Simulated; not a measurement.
# Electron–phonon scattering in Zn-Ir-Ir-Zn stack of (111) layers, part 3 of 4

Each step names its level of theory.

So far, log mean phonon energy ħω_log (meV): step 5 (resistivity: q 2×2×1, k 8×8×1, scattering 12×12×1) 14.8. Also resistivity at 300 K (μΩ cm): step 5 41.9.

In doubt: the program doubts the meshes or the phonons of the coupling sums (step 8), which bears on λ, Tc and transport values.

**6. Coupling and resistivity: q 3×3×1, k 9×9×1, scattering 18×18×1**

Level of this step: DFT PBEsol, scalar-relativistic, plane waves, PAW; PAW set soft_1.

The next rung changes the q mesh, which sets the reach of the force constants and couplings; the k mesh of the density and its response; the scattering mesh, which samples the Fermi surface; the phonon self-energy between the q points, now taken in.

input.yaml

```yaml
crystal:
  lattice:
    - [2.6782209133, 2.8473e-06, 0.0]
    - [-1.3391129225, 2.3194059242, 0.0]
    - [0.0, 0.0, 37.1021539564]
  atoms:
    - { symbol: Zn, position: [0.0, 0.0, 0.1494091271] }
    - { symbol: Ir, position: [0.3333333333, 0.6666666667, 0.208098744] }
    - { symbol: Ir, position: [0.6666666667, 0.3333333333, 0.2676439857] }
    - { symbol: Zn, position: [0.0, 0.0, 0.3263336026] }
  periodic: [true, true, false]
kpoints:
  mp_grid: { grid: [9, 9, 1] }
hamiltonian:
  xc: pbesol
  pseudopotentials: { kind: paw, paw: { folder: soft_1 }, xc_functional: pbe }
scf:
  occupations: { method: methfessel_paxton, width: 0.2 }
output:
  eigenvalues: true
phonons:
  method: dfpt
  qmesh: [3, 3, 1]
  temperatures: { t_max: 1000, t_step: 50 }
  qpath:
    path:
      - [0.0, 0.0, 0.0]
      - [0.5, 0.0, 0.0]
      - [0.33333333, 0.33333333, 0.0]
      - [0.0, 0.0, 0.0]
    npoints: 10
  electrical_resistivity:
    mesh: [18, 18, 1]
    temperatures: [20.0, 50.0, 77.0, 100.0, 150.0, 200.0, 300.0, 400.0, 600.0, 800.0]
  superconductivity: { mesh: [18, 18, 1] }
```

On the command line:

```sh
$ dft run input.yaml --threads 4 --pin off --max-ram 12288MiB --backend cpu --events-out ev --progress --plain --runs-dir out
```

Numbers of over 12 decimals in the logs are rounded to 6 here.

Log:

```text
[...]
Crystal: 4 atoms, lattice volume = 230.474 Å³
Basis set: ecut = 420 eV, 4581 PW (Γ), exchange–correlation on 36×36×500 points (8 copies of the dense FFT grid, shifted against one another)
Bands: 35, of which v1, the nominal top of the filled ones, is band 29 counted from 1 (28 counted from 0)
Symmetry: 12 space group operations
[...]
gaps at the Fermi level over the full bandwidth under μ* = 0.1, 0.078 K: 0.021 to 0.067 meV
[...]
not converged in the mesh (λ, the transition temperature): between neighbouring meshes, the two finest first, λ moves by 16.57 % and the anisotropic transition temperature over the full bandwidth at μ* = 0.13 by 291.00 %; converged means that the two finest part by at most 2.00 % and 5.00 %
  vibrations of 9 cells: unjudged by the run; compare a larger repeat
[...]
[key lines of the parts left out:]
SCF converged after 13 iterations
Free energy (F): -30162.115139 eV
Fermi energy:    -4.576343 eV
```

Elapsed: 10 min, on 4 threads of Arm Neoverse V1, shared host; peak memory 2.8 GiB.

Numbers from this step:

```
zero point energy                                                              : 0.09994 eV/cell
share of imaginary modes in the plain interpolation between solved wavevectors : 0
highest frequency, solved or plainly interpolated                              : 207.2 cm⁻¹
sheet resistance 300K                                                          : 111.3 Ω/square, mean in the plane
resistivity at 300 K                                                           : 41.29 μΩ cm, mean of the axes, of the whole cell with its vacuum
coupling constant λ                                                            : 0.3363
density of states at the Fermi level                                           : 1.062 states/eV a spin and cell
log mean phonon energy ħω_log                                                  : 15.82 meV
transport coupling constant λ_tr                                               : 0.3635, 0.3635, 0 (xx, yy, zz)
Drude plasma energy                                                            : 3.14, 3.14, 0 eV (xx, yy, zz), of the whole cell with its vacuum
second-moment phonon energy ħω₂                                                : 17.19 meV
```

Some points of the scattering mesh along the symmetry lines, up to three branches each (those of largest λ), at most 39 rows; the frequencies are those of the scattering step, which can differ from the solved and plainly interpolated ones; single rows converge slowly. Mode couplings:

```
    q1      q2  q3  branch  ħω (meV)     λ_q  half width (meV)
0.3333       0   0       1     10.66  0.0514            0.0195
0.3333       0   0       4     14.15  0.0901            0.0602
0.3333       0   0       7     17.25  0.0498            0.0494
0.3889  0.2222   0       1     12.17   0.122            0.0603
0.3889  0.2222   0       2     13.84   0.118            0.0752
0.3889  0.2222   0       8     20.28  0.0467             0.064
0.2778  0.2778   0       1     12.93  0.0781            0.0435
0.2778  0.2778   0       2     13.99   0.103             0.067
0.2778  0.2778   0       8     20.92  0.0476            0.0695
0.1111  0.1111   0       4     12.85  0.0407            0.0224
0.1111  0.1111   0       8        17  0.0246            0.0237
0.1111  0.1111   0      11     22.06  0.0285            0.0462
```

The run reports squared frequencies that differ by up to 55 % between the solve mesh and the fine mesh. Some states were left unconverged by the eigensolver. By its own test the run is not converged in the mesh. λ = 0.336 and 111 Ω per square at 300 K, against 0.352 and 113 in the run with q 2×2×1, k 8×8×1, scattering 12×12×1 (-4.4 % and -1.4 %). The run's own test puts 8 % between its two finest meshes on the component of the resistivity at 300 K that moves most, more than that change. By the run's own test λ moves by 17 % between its two finest scattering meshes.

**7. Tight relaxation (PBEsol+D3(BJ), PAW)**

The cell is relaxed again with the dispersion correction; in a dense metal this tests the correction and need not improve the cell.

This step: DFT PBEsol+D3(BJ), scalar-relativistic, plane waves, PAW; PAW set soft_1.

input.yaml

```yaml
crystal:
  lattice:
    - [2.6782949705, 2.8474e-06, 0.0]
    - [-1.3391499512, 2.3194700596, 0.0]
    - [0.0, 0.0, 37.1021539564]
  atoms:
    - { symbol: Zn, position: [0.0, 0.0, 0.1494080176] }
    - { symbol: Ir, position: [0.3333333333, 0.6666666667, 0.2080848903] }
    - { symbol: Ir, position: [0.6666666667, 0.3333333333, 0.2676578394] }
    - { symbol: Zn, position: [0.0, 0.0, 0.326334712] }
  periodic: [true, true, false]
kpoints:
  mp_grid: { grid: [12, 12, 1] }
hamiltonian:
  xc: pbesol
  dispersion: d3bj
  pseudopotentials: { kind: paw, paw: { folder: soft_1 }, xc_functional: pbe }
scf:
  occupations: { method: methfessel_paxton, width: 0.2 }
output:
  forces: true
  stress: true
  eigenvalues: true
relax:
  adjacent_minimum: "off"
  f_tol: 0.001
  max_steps: 60
  cell: { stress_2d_tol: 0.002 }
```

Log:

```text
[the first part of the log is left out]
  E_ewald      = 157821.861020
  E_disp       = -1.634342  (pairwise vdW)
  E_core_change = 2.125408  (= ΣΔE_core)
  E_smearing   = -0.002797  (= −TS)
  E_closure    = 0.000000  (closes the sum)
  Σ components = -30163.762092   (vs F -30163.762092, Δ=0.00e0)
--- Forces (eV/Å), atoms counted from 1 ---
  atom   1  Zn    -0.00000000    -0.00000000    -0.00001084
  atom   2  Ir    -0.00000000     0.00000000    -0.00001321
  atom   3  Ir     0.00000000     0.00000000     0.00001321
  atom   4  Zn     0.00000000     0.00000000     0.00001084
  max |Σ_I F_I| component: 3.76e-17 eV/Å
--- 2D stress c σ (N/m, compression-positive) ---
        0.000182       0.000000      -0.000000
        0.000000       0.000182       0.000000
       -0.000000       0.000000       0.000000
  P = ½ c Tr σ = 0.0002 N/m
--- Band table (eV; the first three rows and the last of 19) ---
[...]
--- Relaxed structure (7 steps of the walk, 7 accepted, 2 SCFs on fresh bases) ---
[...]
cell:  # Å, volume = 226.9680 Å³
    - [2.657770, 2.825596141657335e-6, 0]
    - [-1.328888, 2.301695, 0]
    - [0, 0, 37.1021539564]
  atoms:
    - { symbol: Zn, position: [0, 0, 0.149428] }
    - { symbol: Ir, position: [0.333333, 0.666667, 0.208140] }
    - { symbol: Ir, position: [0.666667, 0.333333, 0.267603] }
    - { symbol: Zn, position: [0, 0, 0.326315] }
```

Wall time 41 s (4 threads); peak memory 0.65 GiB; 2.5 min of CPU time.

Relaxation path:

```
step  energy less that of the first step (eV)  largest force component (eV/Å)  volume (Å³)
   1                                   0.0000                          0.1064       230.49
   2                                  -0.0061                          0.2432       225.92
   3                                  -0.0134                          0.0119       227.32
   4                                  -0.0135                          0.0092       227.11
   5                                  -0.0136                          0.0003       226.97
   6                                  -0.0136                          0.0000       226.96
   7                                  -0.0131                          0.0000       226.96
   8                                  -0.0131                          0.0000       226.97
   9                                  -0.0131                          0.0000       226.97
```

The log counts 2 steps on a newly chosen plane-wave basis, not all of them marked here; energy and pressure can jump at such steps.

```
cell as run  before  after  change
      a (Å)   2.678  2.658  -0.8 %
      b (Å)   2.678  2.658  -0.8 %
```

Final coordinates:

```xyz
4
Lattice="2.6578 0.0000 0.0000 -1.3289 2.3017 0.0000 0.0000 0.0000 37.1022" Properties=species:S:1:pos:R:3
Zn    0.0000    0.0000    5.5441
Ir    0.0000    1.5345    7.7224
Ir    1.3289    0.7672    9.9286
Zn    0.0000    0.0000   12.1070
```

**8. Resistivity: D3(BJ) dispersion**

A dispersion correction changes the cell and the soft modes.

input.yaml

```yaml
crystal:
  lattice:
    - [2.6577702564, 2.8256e-06, 0.0]
    - [-1.3288875753, 2.3016951467, 0.0]
    - [0.0, 0.0, 37.1021539564]
  atoms:
    - { symbol: Zn, position: [0.0, 0.0, 0.1494279793] }
    - { symbol: Ir, position: [0.3333333333, 0.6666666667, 0.2081396739] }
    - { symbol: Ir, position: [0.6666666667, 0.3333333333, 0.2676030558] }
    - { symbol: Zn, position: [0.0, 0.0, 0.3263147504] }
  periodic: [true, true, false]
kpoints:
  mp_grid: { grid: [8, 8, 1] }
hamiltonian:
  xc: pbesol
  dispersion: d3bj
  pseudopotentials: { kind: paw, paw: { folder: soft_1 }, xc_functional: pbe }
scf:
  occupations: { method: methfessel_paxton, width: 0.2 }
output:
  eigenvalues: true
phonons:
  method: dfpt
  qmesh: [2, 2, 1]
  temperatures: { t_max: 1000, t_step: 50 }
  qpath:
    path:
      - [0.0, 0.0, 0.0]
      - [0.5, 0.0, 0.0]
      - [0.33333333, 0.33333333, 0.0]
      - [0.0, 0.0, 0.0]
    npoints: 10
  electrical_resistivity:
    mesh: [12, 12, 1]
    temperatures: [20.0, 50.0, 77.0, 100.0, 150.0, 200.0, 300.0, 400.0, 600.0, 800.0]
  electron_occupations: "off"
```

Log:

```text
[...]
Crystal: 4 atoms, lattice volume = 226.968 Å³
Basis set: ecut = 420 eV, 4497 PW (Γ), exchange–correlation on 36×36×500 points (8 copies of the dense FFT grid, shifted against one another)
Bands: 35, of which v1, the nominal top of the filled ones, is band 29 counted from 1 (28 counted from 0)
Symmetry: 12 space group operations
k-points: 10 of 64 (irreducible under 6 space group operations, time reversal used)
[...]
SCF iter   1: F=—  HF=-30165.507298 eV  |F-HF|=—  |Δ(HF+E_count)|=         —  Δρ=3.86e-2  dr2=2.05e1  ethr=3.10e-3  ⟨swp⟩=21.0  Hψ=3502  notcnv=0
[...]
SCF iter  13: F=-30163.806431 eV  HF=-30163.806431 eV  |F-HF|=1.96e-10  |Δ(HF+E_count)|=  3.46e-10  S|Δr|=    0.00e0  Δρ=2.12e-8  dr2=2.22e-12  ethr=1.00e-12  ⟨swp⟩=22.9  Hψ=3468  notcnv=0
SCF 1 converged in 13 iterations: F = -30163.806431 eV  dr2 = 2.22e-12
[...]
k-points: 10 of 64
SCF iter   1: F=—  HF=-30165.507298 eV  |F-HF|=—  |Δ(HF+E_count)|=         —  Δρ=3.86e-2  dr2=2.05e1  ethr=3.10e-3  ⟨swp⟩=21.0  Hψ=3502  notcnv=0
[...]
SCF iter  13: F=-30163.806431 eV  HF=-30163.806431 eV  |F-HF|=2.15e-10  |Δ(HF+E_count)|=  3.35e-10  S|Δr|=    0.00e0  Δρ=2.07e-8  dr2=2.12e-12  ethr=1.00e-12  ⟨swp⟩=4.1  Hψ=1130  notcnv=0
SCF 2 converged in 13 iterations: F = -30163.806431 eV  dr2 = 2.12e-12
[...]
SCF converged after 13 iterations
[...]
Free energy (F): -30163.806431 eV
[...]
Internal energy: -30163.820438 eV  (E = F + TS)
E sigma→0 (E₀):  -30163.809933 eV
Entropy (-TS):   0.014007 eV (3.502 meV/atom)
Fermi energy:    -4.670257 eV
[...]
--- Band table (eV; the first three rows and the last of 10) ---
  k-point 0: bands = [... 25 lower, -8.0630, -8.0630, -6.9348, -5.7831, -5.5801, -5.5801, -4.3517, -4.3517, ... 2 higher]
  k-point 1: bands = [... 25 lower, -7.7643, -7.5906, -6.9517, -6.3671, -5.7993, -5.3478, -4.3383, -3.1108, ... 2 higher]
  k-point 2: bands = [... 25 lower, -7.3968, -6.9663, -6.2559, -5.8931, -5.5933, -4.3819, -4.2945, -1.3728, ... 2 higher]
  k-point 9: bands = [... 25 lower, -6.3468, -5.6448, -5.5224, -2.9061, -2.4825, -2.0934, -2.0663, 0.2534, ... 2 higher]
[...]
ASR residual: 3.216e-5 → 0.000e0 eV/Å²; symmetrization residual: 8.720e-7 eV/Å²
[...]
pairwise dispersion correction: d3bj (s6 = 1.0, s8 = 2.9491, a1 = 0.4466, a2_bohr = 6.1742), with the weights of each atom's references fixed at the reference crystal's, and the forces and stress that the weights' published response gives there kept as a pressure on the atom's counted neighbours (hamiltonian.dispersion)
  ASR residual per site (eV/Å²): 1.85e-5 3.22e-5 3.21e-5 1.85e-5
[...]
--- Phonons (arbitrary-q DFPT): 2 irreducible q on the 2×2×1 mesh ---
[...]
interpolated dispersion: 31 rows × 12 modes
[...]
--- Electrical resistivity: potentials and phonons of a 2×2×1 supercell ---
[...]
at the Fermi level of each mesh (of a tensor half of its trace):
[...]
12×12×1                     1.0889              3.3174    0.3376    0.3805          15.043
          6×6×1                     0.9505              3.4340    0.3162    0.3971          16.186
          3×3×1                     1.3193              4.1282    0.5311    0.6327          16.620
  resistivity on the deck's mesh, µΩ·cm:
[...]
20.00     7.2142e-2              no     7.2142e-2     7.2142e-2      0.0000e0       1.3343e-1         1.2556e-1
     50.00      1.7976e0              no      1.7976e0      1.7976e0      0.0000e0        2.3517e0          1.8879e0
     77.00      5.3146e0              no      5.3146e0      5.3146e0      0.0000e0        6.1727e0          5.2246e0
    100.00      8.9162e0              no      8.9162e0      8.9162e0      0.0000e0        9.8139e0          8.5440e0
    150.00      1.6817e1              no      1.6817e1      1.6817e1      0.0000e0        1.7732e1          1.5769e1
    200.00      2.4355e1              no      2.4355e1      2.4355e1      0.0000e0        2.5448e1          2.2682e1
    300.00      3.8893e1             yes      3.8893e1      3.8893e1      0.0000e0        4.0784e1          3.6045e1
    400.00      5.3250e1             yes      5.3250e1      5.3250e1      0.0000e0        5.6349e1          4.9251e1
    600.00      8.1703e1             yes      8.1703e1      8.1703e1      0.0000e0        8.7789e1          7.5426e1
    800.00      1.1018e2             yes      1.1018e2      1.1018e2      0.0000e0        1.1944e2          1.0167e2
  sheet resistance at 20 K: 0.1944 Ω
[...]
sheet resistance at 50 K: 4.845 Ω
[...]
sheet resistance at 77 K: 14.32 Ω
[...]
sheet resistance at 100 K: 24.03 Ω
[...]
sheet resistance at 150 K: 45.33 Ω
[...]
sheet resistance at 200 K: 65.64 Ω
[...]
sheet resistance at 300 K: 104.8 Ω
[...]
sheet resistance at 400 K: 143.5 Ω
[...]
sheet resistance at 600 K: 220.2 Ω
[...]
sheet resistance at 800 K: 297.0 Ω
[...]
vibrations of 4 cells: unjudged by the run; compare a larger repeat
[...]
```

Run time: 4 min. Hardware: 4 threads; peak memory 2 GiB.

Numbers from this step:

| Property | Result |
| --- | --- |
| zero point energy | 0.1082 eV/cell |
| share of imaginary modes in the plain interpolation between solved wavevectors | 0.0011 |
| highest frequency, solved or plainly interpolated | 221.9 cm⁻¹ |
| sheet resistance 300K | 104.8 Ω/square, mean in the plane |
| resistivity at 300 K | 38.89 μΩ cm, mean of the axes, of the whole cell with its vacuum |
| coupling constant λ | 0.3376 |
| density of states at the Fermi level | 1.089 states/eV a spin and cell |
| log mean phonon energy ħω_log | 15.04 meV |
| transport coupling constant λ_tr | 0.3805, 0.3805, 0 (xx, yy, zz) |
| Drude plasma energy | 3.317, 3.317, 0 eV (xx, yy, zz), of the whole cell with its vacuum |
| second-moment phonon energy ħω₂ | 17.96 meV, from the broadened α²F curve |

The Eliashberg function α²F has structure finer than the step of the table below, so its rows give means over 1 meV, whole bins alone (the curve runs from 0.107 to 27.4 meV). Peaks (meV: height): α²F 15.2: 0.301, 17.5: 0.277, 18.2: 0.254, 19.2: 0.199, 19.9: 0.187, 23.8: 0.395, 25.5: 0.405; α²F tr 10.4: 0.261, 15.2: 0.332, 17.5: 0.363, 18.6: 0.284, 23.8: 0.489, 25.5: 0.676.

Eliashberg function α²F against phonon energy; means over each step:

```
phonon energy (meV)      α²F   α²F tr
                  1  0.00167   7.4e-4
                  2  0.00300  0.00153
                  3  0.00432  0.00263
                  4  0.00656  0.00427
                  5  0.00866  0.00587
                  6   0.0121  0.00923
                  7   0.0181   0.0159
                  8   0.0269   0.0276
                  9   0.0404   0.0447
                 10    0.101    0.129
                 11    0.106    0.129
                 12   0.0772   0.0849
                 13   0.0554   0.0584
                 14   0.0738   0.0641
                 15    0.192    0.202
                 16    0.141    0.132
                 17    0.180    0.177
                 18    0.204    0.223
                 19    0.185    0.197
                 20    0.159    0.155
                 21    0.133    0.149
                 22    0.124    0.163
                 23   0.0903    0.127
                 24    0.304    0.339
                 25    0.223    0.339
                 26    0.271    0.440
```

The program warns of modes at or below zero frequency in the interpolation and leaves them out of its thermodynamic sums. By its own test the run is not converged in the mesh. λ = 0.338 and 105 Ω per square at 300 K, against 0.352 and 113 in the run with q 2×2×1, k 8×8×1, scattering 12×12×1 (-4.0 % and -7.2 %).

**9. Electron–phonon run: scattering mesh 24×24×1**

The next rung changes the scattering mesh, which samples the Fermi surface.

This step: DFT PBEsol, scalar-relativistic, plane waves, PAW; PAW set soft_1.

input.yaml

```yaml
crystal:
  lattice:
    - [2.6782209133, 2.8473e-06, 0.0]
    - [-1.3391129225, 2.3194059242, 0.0]
    - [0.0, 0.0, 37.1021539564]
  atoms:
    - { symbol: Zn, position: [0.0, 0.0, 0.1494091271] }
    - { symbol: Ir, position: [0.3333333333, 0.6666666667, 0.208098744] }
    - { symbol: Ir, position: [0.6666666667, 0.3333333333, 0.2676439857] }
    - { symbol: Zn, position: [0.0, 0.0, 0.3263336026] }
  periodic: [true, true, false]
kpoints:
  mp_grid: { grid: [9, 9, 1] }
hamiltonian:
  xc: pbesol
  pseudopotentials: { kind: paw, paw: { folder: soft_1 }, xc_functional: pbe }
scf:
  occupations: { method: methfessel_paxton, width: 0.2 }
output:
  eigenvalues: true
phonons:
  method: dfpt
  qmesh: [3, 3, 1]
  temperatures: { t_max: 1000, t_step: 50 }
  qpath:
    path:
      - [0.0, 0.0, 0.0]
      - [0.5, 0.0, 0.0]
      - [0.33333333, 0.33333333, 0.0]
      - [0.0, 0.0, 0.0]
    npoints: 10
  electrical_resistivity:
    mesh: [24, 24, 1]
    temperatures: [20.0, 50.0, 77.0, 100.0, 150.0, 200.0, 300.0, 400.0, 600.0, 800.0]
  superconductivity: { mesh: [24, 24, 1] }
```

Log:

```text
[...]
Crystal: 4 atoms, lattice volume = 230.474 Å³
Basis set: ecut = 420 eV, 4581 PW (Γ), exchange–correlation on 36×36×500 points (8 copies of the dense FFT grid, shifted against one another)
Bands: 35, of which v1, the nominal top of the filled ones, is band 29 counted from 1 (28 counted from 0)
Symmetry: 12 space group operations
[...]
none_found: no transition down to 0.1 K
[...]
not converged in the mesh (λ): between neighbouring meshes, the two finest first, λ moves by 2.78 % and 6.03 % and the anisotropic transition temperature over the full bandwidth at μ* = 0.13 by nothing (neither mesh has one) and (not known); converged means that the two finest part by at most 2.00 % and 5.00 %
  vibrations of 9 cells: unjudged by the run; compare a larger repeat
[...]
[key lines of the parts left out:]
SCF converged after 13 iterations
Free energy (F): -30162.115139 eV
Fermi energy:    -4.576343 eV
```

Elapsed: 10 min, on 4 threads; peak memory 2.8 GiB; 40 min of CPU time.

This step gave:

```yaml
zero_point_energy: 0.09994 eV/cell
share_of_imaginary_modes_in_the_plain_interpolation_between_solved_wavevectors: 0
highest_frequency_solved_or_plainly_interpolated: 207.2 cm⁻¹
sheet_resistance_300k: 113.7 Ω/square, mean in the plane
resistivity_at_300_k: 42.2 μΩ cm, mean of the axes, of the whole cell with its vacuum
coupling_constant_lambda: 0.3266
density_of_states_at_the_fermi_level: 1.05 states/eV a spin and cell
log_mean_phonon_energy_omega_log: 15.72 meV
transport_coupling_constant_lambda_tr: 0.3487, 0.3487, 0 (xx, yy, zz)
drude_plasma_energy: 3.115, 3.115, 0 eV (xx, yy, zz), of the whole cell with its vacuum
second_moment_phonon_energy_omega: 17.10 meV
```

The run reports squared frequencies that differ by up to 55 % between the solve mesh and the fine mesh. Some states were left unconverged by the eigensolver. By its own test the run is not converged in the mesh. λ = 0.327 and 114 Ω per square at 300 K, against 0.336 and 111 in the run with q 3×3×1, k 9×9×1, scattering 18×18×1 (-2.9 % and +2.2 %).

(Part 3 of 4 ends here.)

[Logs are printed without paths, hosts, clocks, repeated set-up lines and the standing remarks that a program may print on its own settings, such as how far it seeks lower states.]

[Hosts, paths, dates, database ids (printed as entryN), source tags and the programs' standing remarks are cut or masked in the printed files.]
